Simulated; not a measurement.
# 1T-VO2 monolayer: dipole of the cell against applied field, fitted and tested on a withheld row

System: 1T-VO2 monolayer, 2 O and 1 V in the cell. Cell as run: a = 3.032, b = 2.899, c = 19.917 Å, angles 90.0, 90.0, 121.5°, 3 atoms. From the study “1T-VO2 monolayer in a perpendicular field”.

Method: plane-wave DFT, PBE+U-D3(BJ), built-in PAW; response to a field along the normal, atoms held. Semilocal functionals give gaps that are too small, and excitons are not included.

Results; the value marked ? is withheld:

```csv
applied field (V/Å),dipole of the cell (e·Å)
-0.3,-0.03743
-0.1,-0.01248
0,0.00000
0.1,?
0.5,0.06241
```

**Question.** What dipole of the cell should the row at applied field = 0.1 V/Å hold? Fit a suitable law to the other rows.

**Law.** In a weak field the induced dipole is proportional to the field, so the points should lie on a straight line whose intercept is the permanent dipole. In symbols, p = c0 + c1 F, with dipole of the cell in e·Å.

**Fit.** Least squares on 4 rows: the means are 0.025 for F and 0.003125 for the value; the sums about the means are Sxx = 0.3475 and Sxy = 0.0433695. So c1 = Sxy/Sxx = 0.124804 and c0 = 0.003125 − c1 × 0.025 = 4.8921e-6.

```csv
applied field (V/Å),computed,fit,computed − fit
-0.3,-0.03743,-0.037436,0.000006
-0.1,-0.01248,-0.012476,-0.000004
0,0.00000,0.000005,-0.000005
0.5,0.06241,0.062407,0.000003
```

The slope, 0.125 e Å²/V, is the response of the cell; times 14.40 eV Å it is a polarisability volume α of 1.8 Å³. Over the cell's area of 7.494 Å², 4πα/A = 3.01 Å, which in a slab model is d (1 − 1/ε).

**Prediction.** At applied field = 0.1 V/Å the law predicts 0.012485 e·Å. The computed value is 0.01248 e·Å, within one unit of its last digit of the prediction. The row lies between fitted rows, so this is an interpolation. The miss is of the size of the rounding of the printed values.

Wall times in the study that this comes from, which may hold more runs than are used here (PBE+U-D3(BJ), spin-polarised, VO2, 3 atoms, k-mesh 18×18×1, cutoff 420 eV), all on 2 threads of Arm Neoverse N1, shared host:

| run | runs | wall time |
| --- | --- | --- |
| SCF, bands and DOS | 2 | 4.9 to 7.4 min each |
| SCF and bands | 3 | 5.5 to 5.9 min each |

[Logs are printed without paths, hosts, clocks, repeated set-up lines and the standing remarks that a program may print on its own settings, such as how far it seeks lower states.]

[Hosts, paths, dates, database ids (printed as entryN), source tags and the programs' standing remarks are cut or masked in the printed files.]

[Maps of the electrostatic potential energy from the program leave out the sawtooth potential of an applied field or a dipole correction, so their vacuum need not be flat; planar profiles and work functions include it.]
